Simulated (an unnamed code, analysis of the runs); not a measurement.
# Conductance against length: trans-(CH=CH)1 chain with isocyanide ends, between Au (111) faces with adatoms, and longer members, part 5 of 5

Wanted: G and thermopower along the series, and a fit against length.

unnamed code; DFT PBE, plane waves, PAW; relaxation of a junction, electrodes held but for their tips (the session's first sound run).

So far, conductance of the junction (G₀): step 3 (the open system, 82 atoms, molecule oligoene 1, isocyanide …) 0.107; step 6 (86 atoms, molecule oligoene 2, isocyanide ends, units 2) 0.0985; step 9 (90 atoms, molecule oligoene 3, isocyanide ends, units 3) 0.100.

### 11. Relaxing the junction, 94 atoms, molecule oligoene 4, isocyanide ends, units 4

This step: DFT PBE, plane waves, PAW; relaxation of a junction, electrodes held but for their tips (unnamed code).

System of this step: trans-(CH=CH)4 chain with isocyanide ends, between Au (111) faces with adatoms. The cell holds 94 atoms: 74 Au, 10 C, 2 N and 8 H. Cell: a = 8.825 Å, b = 8.825 Å, c = 38.361 Å, α = 90.0°, β = 90.0°, γ = 60.0°. Electrodes: Au (111) 3x3 face with an adatom; the apex atoms were set 17.081 Å apart; the free molecule is [C-]#[N+]/C=C/C=C/C=C/C=C/[N+]#[C-]. Regions: lower lead, 37 atoms (37 Au); bridge, 20 atoms (10 C, 2 N and 8 H); upper lead, 37 atoms (37 Au). The structure is stacked along c, and the current runs across the ab planes.

The bridge and the electrodes' tips relax, while 72 atoms stay at the lead's spacing, so that the ends still repeat as a lead.

File input.yaml:

```yaml
crystal:
  lattice:
    - [8.8246926292, 0.0, 0.0]
    - [4.4123463146, 7.6424079975, 0.0]
    - [0.0, 0.0, 38.3606252493]
  atoms:
    - { symbol: Au, position: [0.722222222, 0.722222222, 0.0] }
    - { symbol: Au, position: [0.722222222, 0.055555556, 0.0] }
    - { symbol: Au, position: [0.722222222, 0.388888889, 0.0] }
    - { symbol: Au, position: [0.055555556, 0.722222222, 0.0] }
    - { symbol: Au, position: [0.055555556, 0.055555556, 0.0] }
    - { symbol: Au, position: [0.055555556, 0.388888889, 0.0] }
    - { symbol: Au, position: [0.388888889, 0.722222222, 0.0] }
    - { symbol: Au, position: [0.388888889, 0.055555556, 0.0] }
    - { symbol: Au, position: [0.388888889, 0.388888889, 0.0] }
    - { symbol: Au, position: [0.833333333, 0.833333333, 0.062610479] }
    - { symbol: Au, position: [0.833333333, 0.166666667, 0.062610479] }
    - { symbol: Au, position: [0.833333333, 0.5, 0.062610479] }
    - { symbol: Au, position: [0.166666667, 0.833333333, 0.062610479] }
    - { symbol: Au, position: [0.166666667, 0.166666667, 0.062610479] }
    - { symbol: Au, position: [0.166666667, 0.5, 0.062610479] }
    - { symbol: Au, position: [0.5, 0.833333333, 0.062610479] }
    - { symbol: Au, position: [0.5, 0.166666667, 0.062610479] }
    - { symbol: Au, position: [0.5, 0.5, 0.062610479] }
    - { symbol: Au, position: [0.944444444, 0.944444444, 0.125220958] }
    - { symbol: Au, position: [0.944444444, 0.277777778, 0.125220958] }
    - { symbol: Au, position: [0.944444444, 0.611111111, 0.125220958] }
    - { symbol: Au, position: [0.277777778, 0.944444444, 0.125220958] }
    - { symbol: Au, position: [0.277777778, 0.277777778, 0.125220958] }
    - { symbol: Au, position: [0.277777778, 0.611111111, 0.125220958] }
    - { symbol: Au, position: [0.611111111, 0.944444444, 0.125220958] }
    - { symbol: Au, position: [0.611111111, 0.277777778, 0.125220958] }
    - { symbol: Au, position: [0.611111111, 0.611111111, 0.125220958] }
    - { symbol: Au, position: [0.055555556, 0.055555556, 0.187831437] }
    - { symbol: Au, position: [0.055555556, 0.388888889, 0.187831437] }
    - { symbol: Au, position: [0.055555556, 0.722222222, 0.187831437] }
[... 7 lines left out ...]
    - { symbol: C, position: [0.435041131, 0.500000279, 0.296965589] }
    - { symbol: "N", position: [0.397682114, 0.500000439, 0.326242781] }
    - { symbol: C, position: [0.349593144, 0.500000629, 0.362875914] }
    - { symbol: C, position: [0.453231662, 0.500000487, 0.388399454] }
    - { symbol: C, position: [0.414448144, 0.5000006, 0.425019853] }
    - { symbol: C, position: [0.519246233, 0.500000537, 0.450361585] }
    - { symbol: C, position: [0.480753224, 0.500000536, 0.487027933] }
    - { symbol: C, position: [0.585551247, 0.500000598, 0.512369666] }
    - { symbol: C, position: [0.546767835, 0.500000483, 0.548990064] }
    - { symbol: C, position: [0.650406203, 0.500000629, 0.574513605] }
    - { symbol: "N", position: [0.602317419, 0.50000044, 0.611146738] }
    - { symbol: C, position: [0.564958572, 0.500000279, 0.640423931] }
    - { symbol: H, position: [0.228898903, 0.500000878, 0.36816257] }
    - { symbol: H, position: [0.572891038, 0.500000239, 0.381501516] }
    - { symbol: H, position: [0.294555744, 0.500000715, 0.431709261] }
    - { symbol: H, position: [0.639196207, 0.500000441, 0.443727366] }
    - { symbol: H, position: [0.360803345, 0.500000441, 0.493662151] }
    - { symbol: H, position: [0.705443533, 0.500000712, 0.505680259] }
    - { symbol: H, position: [0.427108707, 0.500000234, 0.555888] }
    - { symbol: H, position: [0.771100197, 0.50000088, 0.56922695] }
[... 29 lines left out ...]
    - { symbol: Au, position: [0.611111111, 0.944444444, 0.937389521] }
    - { symbol: Au, position: [0.611111111, 0.277777778, 0.937389521] }
    - { symbol: Au, position: [0.944444444, 0.611111111, 0.937389521] }
    - { symbol: Au, position: [0.944444444, 0.944444444, 0.937389521] }
    - { symbol: Au, position: [0.944444444, 0.277777778, 0.937389521] }
    - { symbol: Au, position: [0.277777778, 0.611111111, 0.937389521] }
    - { symbol: Au, position: [0.277777778, 0.944444444, 0.937389521] }
    - { symbol: Au, position: [0.277777778, 0.277777778, 0.937389521] }
kpoints:
  mp_grid: { grid: [2, 2, 1] }
scf:
  occupations: { method: fermi_dirac, width: 0.1 }
hamiltonian:
  xc: pbe
relax:
  constraints:
    - { sites: [0, 1, 2, 3, 4, 5, 6, 7, 8, 9, 10, 11, 12, 13, 14, 15, 16, 17, 18, 19, 20, 21, 22, 23, 24, 25, 26, 27, 28, 29, 30, 31, 32, 33, 34, 35, 58, 59, 60, 61, 62, 63, 64, 65, 66, 67, 68, 69, 70, 71, 72, 73, 74, 75, 76, 77, 78, 79, 80, 81, 82, 83, 84, 85, 86, 87, 88, 89, 90, 91, 92, 93] }
  f_tol: 0.05
  max_steps: 35
```

Run with:

```sh
$ dft run input.yaml --threads 16 --pin off --max-ram 61440MiB --backend cuda --events-out ev --progress --plain --runs-dir out --max-vram 78GiB
```

Numbers of over 12 decimals in the logs are rounded to 6 here.

The log of the run:

```text
[...]
SCF 1 converged in 9 iterations: F = -976442.443587 eV  dr2 = 1.67e-5
[...]
SCF 2 converged in 7 iterations: F = -976442.898735 eV  dr2 = 2.46e-5
[...]
SCF 3 converged in 7 iterations: F = -976443.050558 eV  dr2 = 1.57e-5
[...]
SCF 4 converged in 6 iterations: F = -976443.086595 eV  dr2 = 6.24e-6
[...]
SCF 5 converged in 5 iterations: F = -976443.093879 eV  dr2 = 2.69e-6
[...]
- { symbol: Au, position: [0.498598, 0.497054, 0.691937] }
    - { symbol: Au, position: [0.277778, 0.277778, 0.749558] }
    - { symbol: Au, position: [0.277777778, 0.611111, 0.749558] }
    - { symbol: Au, position: [0.277777778, 0.944444444, 0.749558] }
    - { symbol: Au, position: [0.611111, 0.277778, 0.749558] }
[...]
- { symbol: Au, position: [0.944444444, 0.277778, 0.937390] }
    - { symbol: Au, position: [0.277777778, 0.611111, 0.937390] }
    - { symbol: Au, position: [0.277777778, 0.944444444, 0.937390] }
    - { symbol: Au, position: [0.277778, 0.277778, 0.937390] }
[key lines of the parts left out:]
SCF converged after 4 iterations
```

Run time: 17 s. Hardware: 1 × NVIDIA GB200 with 16 threads of Arm Neoverse V2, shared host; peak memory 2 GiB; 53 s of CPU time.

Step by step:

| step | energy less that of the first step (eV) | largest force component (eV/Å) |
| --- | --- | --- |
| 1 | 0.0000 | 3.3037 |
| 2 | -0.4551 | 1.8803 |
| 3 | -0.6070 | 0.5250 |
| 4 | -0.6430 | 0.4670 |
| 5 | -0.6503 | 0.1701 |
| 6 | -0.6527 | 0.1401 |
| 7 | -0.6543 | 0.0484 |
| 8 | -0.6543 | 0.0477 |

The atoms that moved most (Å):

| atom | dx | dy | dz | length |
| --- | --- | --- | --- | --- |
| H50 | 0.323 | -0.038 | -0.241 | 0.404 |
| H57 | -0.323 | 0.038 | 0.241 | 0.404 |
| C40 | 0.344 | -0.015 | -0.140 | 0.371 |
| C47 | -0.344 | 0.015 | 0.140 | 0.371 |
| N39 | 0.369 | -0.005 | -0.015 | 0.369 |
| N48 | -0.369 | 0.005 | 0.015 | 0.369 |
| C38 | 0.313 | 0.002 | -0.042 | 0.316 |
| C49 | -0.313 | -0.002 | 0.042 | 0.316 |

The largest force component on a free atom ends at 0.048 eV/Å, under the limit of 0.05. The apex atoms end 17.13 Å apart, and their nearest bridge atoms lie at 1.96 Å (Au–C) and 1.96 Å (Au–C).

### 12. Transmission between the leads, 94 atoms, molecule oligoene 4, isocyanide ends, units 4

This step: DFT PBE, plane waves, PAW; transmission of a junction between electrodes (unnamed code).

The transmission is computed for this geometry in the same way.

File input.yaml:

```yaml
crystal:
  lattice:
    - [8.8246926292, 0.0, 0.0]
    - [4.4123463146, 7.6424079975, 0.0]
    - [0.0, 0.0, 38.3606252493]
  atoms:
    - { symbol: Au, position: [0.722222222, 0.722222222, -3.0e-10] }
    - { symbol: Au, position: [0.722222222, 0.055555556, -3.0e-10] }
    - { symbol: Au, position: [0.722222222, 0.388888889, -3.0e-10] }
    - { symbol: Au, position: [0.055555556, 0.722222222, -3.0e-10] }
    - { symbol: Au, position: [0.055555556, 0.055555556, -3.0e-10] }
    - { symbol: Au, position: [0.055555556, 0.388888889, -3.0e-10] }
    - { symbol: Au, position: [0.388888889, 0.722222222, -3.0e-10] }
    - { symbol: Au, position: [0.388888889, 0.055555556, -3.0e-10] }
    - { symbol: Au, position: [0.388888889, 0.388888889, -3.0e-10] }
    - { symbol: Au, position: [0.833333333, 0.833333333, 0.0626104787] }
    - { symbol: Au, position: [0.833333333, 0.166666667, 0.0626104787] }
    - { symbol: Au, position: [0.833333333, 0.5, 0.0626104787] }
    - { symbol: Au, position: [0.166666667, 0.833333333, 0.0626104787] }
    - { symbol: Au, position: [0.166666667, 0.166666667, 0.0626104787] }
    - { symbol: Au, position: [0.166666667, 0.5, 0.0626104787] }
    - { symbol: Au, position: [0.5, 0.833333333, 0.0626104787] }
    - { symbol: Au, position: [0.5, 0.166666667, 0.0626104787] }
    - { symbol: Au, position: [0.5, 0.5, 0.0626104787] }
    - { symbol: Au, position: [0.944444444, 0.944444444, 0.1252209577] }
    - { symbol: Au, position: [0.944444444, 0.277777778, 0.1252209577] }
    - { symbol: Au, position: [0.944444444, 0.611111111, 0.1252209577] }
    - { symbol: Au, position: [0.277777778, 0.944444444, 0.1252209577] }
    - { symbol: Au, position: [0.277777778, 0.277777778, 0.1252209577] }
    - { symbol: Au, position: [0.277777778, 0.611111111, 0.1252209577] }
    - { symbol: Au, position: [0.611111111, 0.944444444, 0.1252209577] }
    - { symbol: Au, position: [0.611111111, 0.277777778, 0.1252209577] }
    - { symbol: Au, position: [0.611111111, 0.611111111, 0.1252209577] }
    - { symbol: Au, position: [0.055555556, 0.055555556, 0.1878314367] }
    - { symbol: Au, position: [0.055555556, 0.388888889, 0.1878314367] }
    - { symbol: Au, position: [0.055555556, 0.722222222, 0.1878314367] }
[... 7 lines left out ...]
    - { symbol: C, position: [0.4703456631, 0.500286817, 0.2958800153] }
    - { symbol: "N", position: [0.4397891558, 0.4993488263, 0.3258532139] }
    - { symbol: C, position: [0.3895138735, 0.4980429783, 0.359234786] }
    - { symbol: C, position: [0.4831300863, 0.5002324001, 0.3875321845] }
    - { symbol: C, position: [0.4320081192, 0.4989486158, 0.4224850397] }
    - { symbol: C, position: [0.5250737811, 0.5006634916, 0.4512032354] }
    - { symbol: C, position: [0.4749262189, 0.4993365084, 0.4861862851] }
    - { symbol: C, position: [0.5679918808, 0.5010513842, 0.5149044807] }
    - { symbol: C, position: [0.5168699137, 0.4997675999, 0.549857336] }
    - { symbol: C, position: [0.6104861265, 0.5019570217, 0.5781547345] }
    - { symbol: "N", position: [0.5602108442, 0.5006511737, 0.6115363066] }
    - { symbol: C, position: [0.5296543369, 0.499713183, 0.6415095052] }
    - { symbol: H, position: [0.2679133281, 0.4950791887, 0.3618824429] }
    - { symbol: H, position: [0.6037883317, 0.5030411902, 0.3826122947] }
    - { symbol: H, position: [0.3105974508, 0.4963577161, 0.4267331084] }
    - { symbol: H, position: [0.6464350104, 0.5031656875, 0.4467991154] }
    - { symbol: H, position: [0.3535649896, 0.4968343125, 0.490590405] }
    - { symbol: H, position: [0.6894025492, 0.5036422839, 0.5106564121] }
    - { symbol: H, position: [0.3962116683, 0.4969588098, 0.5547772258] }
    - { symbol: H, position: [0.7320866719, 0.5049208113, 0.5755070776] }
[... 29 lines left out ...]
    - { symbol: Au, position: [0.611111111, 0.944444444, 0.9373895207] }
    - { symbol: Au, position: [0.611111111, 0.277777778, 0.9373895207] }
    - { symbol: Au, position: [0.944444444, 0.611111111, 0.9373895207] }
    - { symbol: Au, position: [0.944444444, 0.944444444, 0.9373895207] }
    - { symbol: Au, position: [0.944444444, 0.277777778, 0.9373895207] }
    - { symbol: Au, position: [0.277777778, 0.611111111, 0.9373895207] }
    - { symbol: Au, position: [0.277777778, 0.944444444, 0.9373895207] }
    - { symbol: Au, position: [0.277777778, 0.277777778, 0.9373895207] }
kpoints:
  mp_grid: { grid: [4, 4, 1] }
scf:
  occupations: { method: fermi_dirac, width: 0.1 }
hamiltonian:
  xc: pbe
output:
  transmission: { leads: [[85, 0]], e_range: [-0.7, 0.7], de: 0.035, kmesh: [4, 4] }
  dos: { projected: true, e_range: [-5, 4] }
  write_potential: true
  write_density: true
  volumetric_format: npy
```

The log of the run:

```text
[...]
Crystal: 94 atoms, lattice volume = 2587.114 Å³
Basis set: ecut = 420 eV, 50547 PW (Γ)
Bands: 879, of which v1, the nominal top of the filled ones, is band 732 counted from 1 (731 counted from 0)
Symmetry: 2 space group operations
[...]
k-points: 10 of 16
[...]
transmission: 570 of 570 steps passed
[...]
SCF converged after 11 iterations
[...]
--- Transmission ---
  basis      : 595 plane waves across, 57 finite elements along
  points     : 10, standing for a mesh of 4 x 4
  on the GPU : 10 of these points
[...]
filled         : 0.1 meV under the level at which it is neutral
    channels       : 7.687500e0 a spin
[...]
junction   : crystal 0 to crystal 0, -0.50 to 35.46 Å
    transmission   : 6.661019e-2 a spin
[...]
resistance     : 1.0364e-1 Ω µm² beyond half of each lead's own
```

It took 3.4 min on 1 × NVIDIA GB200 with 16 threads; peak memory 20 GiB.

The conductance is 0.0831 G₀; the transmission at the nearest energy alone would give 0.0666 G₀, so T(E) varies within the thermal window. The conductance is 0.83 times that of the last run that gave one. The lead's Hamiltonian steps by 21.1 meV, which the program lets pass, though it counts in the error estimate. The largest term of the program's error estimate is 54 %, from the steps of its leads' Hamiltonians or their offsets.

### 13. The series together

Times are for 1 × NVIDIA GB200 with 16 threads of Arm Neoverse V2, shared host. The runs compared:

| no. | molecule | units | transmission at the energy nearest the Fermi level, one spin | step of the lead's Hamiltonian (meV) | conductance of the junction (S/m²) | conductance of the junction (G₀) | added resistance times area (Ω um²) | time | memory (GiB) |
| --- | --- | --- | --- | --- | --- | --- | --- | --- | --- |
| 1 | oligoene 1, isocyanide ends | 1 | 0.09793 | 21.7 | 1.23e13 | 0.1067 | 0.08045 | 7.3 min | 18 |
| 2 | oligoene 2, isocyanide ends | 2 | 0.08724 | 21.6 | 1.13e13 | 0.09852 | 0.08722 | 3.2 min | 19 |
| 3 | oligoene 3, isocyanide ends | 3 | 0.08384 | 21.5 | 1.15e13 | 0.1000 | 0.08588 | 7.2 min | 20 |
| 4 | oligoene 4, isocyanide ends | 4 | 0.06661 | 21.1 | 9.54e12 | 0.08308 | 0.1036 | 3.4 min | 20 |

The runs together. Table of transmission by energy, zero at the Fermi level:

| energy (eV) | oligoene 1, isocyanide ends, 1 | oligoene 2, isocyanide ends, 2 | oligoene 3, isocyanide ends, 3 | oligoene 4, isocyanide ends, 4 |
| --- | --- | --- | --- | --- |
| -0.700 | 0.00553 | 0.00426 | 0.00363 | 0.00325 |
| -0.595 | 0.00709 | 0.00534 | 0.00438 | 0.00366 |
| -0.490 | 0.00935 | 0.00694 | 0.00556 | 0.00441 |
| -0.385 | 0.0137 | 0.0102 | 0.00805 | 0.00617 |
| -0.315 | 0.0177 | 0.0134 | 0.0106 | 0.00802 |
| -0.210 | 0.0283 | 0.0219 | 0.0178 | 0.0133 |
| -0.105 | 0.0491 | 0.0399 | 0.0343 | 0.0260 |
| 0.000 | 0.0979 | 0.0872 | 0.0838 | 0.0666 |
| 0.105 | 0.237 | 0.252 | 0.309 | 0.290 |
| 0.210 | 0.671 | 0.841 | 0.965 | 0.896 |
| 0.280 | 0.943 | 0.888 | 0.565 | 0.388 |
| 0.315 | 0.924 | 0.71 | 0.393 | 0.260 |
| 0.385 | 0.611 | 0.328 | 0.164 | 0.107 |
| 0.490 | 0.262 | 0.144 | 0.0828 | 0.0573 |
| 0.595 | 0.150 | 0.0900 | 0.0570 | 0.0419 |
| 0.700 | 0.103 | 0.0662 | 0.0458 | 0.0360 |

### 14. Landauer integrals, 94 atoms

This step: Landauer integrals over the computed T(E), interpolated linearly between its energies (analysis of the runs above).

The thermopower is -102 μV/K. The Lorenz ratio is 1.35, where the Wiedemann-Franz law gives 1. These values rest on a semilocal level alignment and on the mesh across the current. Moving the level by up to 0.1 eV either way gives -109 to -67 μV/K.

### 15. Fit

This step: exponential fit of the conductance against length (analysis of the runs above).

A straight line through the logarithm tests for exponential decay.

Table of conductance at 300 K, interpolated from T(E) by repeat units:

| repeat units (unit) | conductance at 300 K, interpolated from T(E) (G₀) |
| --- | --- |
| 1.00 | 0.107 |
| 2.00 | 0.0996 |
| 3.00 | 0.102 |
| 4.00 | 0.0848 |

Least-squares line through the logarithm of the conductance at 300 K, interpolated from T(E) (ln values against repeat units). The fit:

| slope | intercept | r.m.s. residual | points |
| --- | --- | --- | --- |
| -0.06925 | -2.149 | 0.0425 | 4 |

By hand, from the ends of the series: β = ln(0.107 / 0.0848) / (4 − 1) = 0.08 a unit.

### 16. The decay a length

The same fit against the distance of the apex atoms as built gives a decay per Å, which compares across series.

Conductance at 300 K, interpolated from T(E) against distance of the apex atoms as built:

| distance of the apex atoms as built (Å) | conductance at 300 K, interpolated from T(E) (G₀) |
| --- | --- |
| 10.08 | 0.107 |
| 12.38 | 0.0996 |
| 14.71 | 0.102 |
| 17.08 | 0.0848 |

Least-squares line through the logarithm of the conductance at 300 K, interpolated from T(E) (ln values against distance of the apex atoms as built). The fit:

| slope | intercept | r.m.s. residual | points |
| --- | --- | --- | --- |
| -0.02973 | -1.919 | 0.04219 | 4 |

The line has a slope of -0.0297 per Å in ln G, and the 4 points scatter about it by 0.042.

### 17. Thermopower against length

This step: linear fit of the thermopower against length (analysis of the runs above).

In tunnelling off resonance the thermopower changes about linearly with length; a straight line tests that.

The thermopower at 300 K by repeat units:

| repeat units (unit) | thermopower at 300 K (μV/K) |
| --- | --- |
| 1.00 | -59.9 |
| 2.00 | -72.6 |
| 3.00 | -89.2 |
| 4.00 | -102 |

Least-squares line through the thermopower at 300 K (values against repeat units). The fit:

| slope | intercept | r.m.s. residual | points |
| --- | --- | --- | --- |
| -14.21 | -45.32 | 0.8852 | 4 |

The line has a slope of -14.2 μV/K a repeat unit, and the 4 points scatter about it by 0.89 μV/K.

### 18. Results

| Property | Result |
| --- | --- |
| conductance, trans-(CH=CH)1 chain with isocyanide ends | 0.107 G₀ |
| thermopower, trans-(CH=CH)1 chain with isocyanide ends | -59.9 μV/K |
| conductance, trans-(CH=CH)2 chain with isocyanide ends | 0.0985 G₀ |
| thermopower, trans-(CH=CH)2 chain with isocyanide ends | -72.6 μV/K |
| conductance, trans-(CH=CH)3 chain with isocyanide ends | 0.100 G₀ |
| thermopower, trans-(CH=CH)3 chain with isocyanide ends | -89.2 μV/K |
| conductance, trans-(CH=CH)4 chain with isocyanide ends | 0.0831 G₀ (one error term of 54 %, so a rough value at best) |
| thermopower, trans-(CH=CH)4 chain with isocyanide ends | -102 μV/K (rough, as the conductance is) |
| decay constant a repeat unit | 0.07 |
| decay constant a length | 0.030 per Å |

What this shows: The fitted decay constant is 0.069 a repeat unit, or 0.030 per Å. The conductance changes little with length though it is well under one channel: a longer conjugated bridge brings its frontier level nearer to the Fermi level, which can offset the longer path. A plain interpolation of the computed T(E) gives 0.0848 G₀ for that run; the program's 0.0831 G₀ comes from its own average, which also places band edges between the computed energies. Semilocal functionals put a molecule's frontier levels too near the Fermi level, so conductances off resonance usually come out too high. The mesh of 4 × 4 points across the current is coarse: where the lead's channel count steps, T(E) can show bumps that belong to the mesh. Transport is coherent and elastic here: the atoms are frozen, so scattering by vibrations plays no part. Spin-orbit coupling is left out, which matters for the bands of heavy atoms. One term of the program's error estimate for a conductance, of a junction or of the perfect wire, reaches 54 % in this session.

[Logs are printed without paths, hosts, clocks, repeated set-up lines and the standing remarks that a program may print on its own settings, such as how far it seeks lower states.]

[Hosts, paths, dates, database ids (printed as entryN), source tags and the programs' standing remarks are cut or masked in the printed files.]
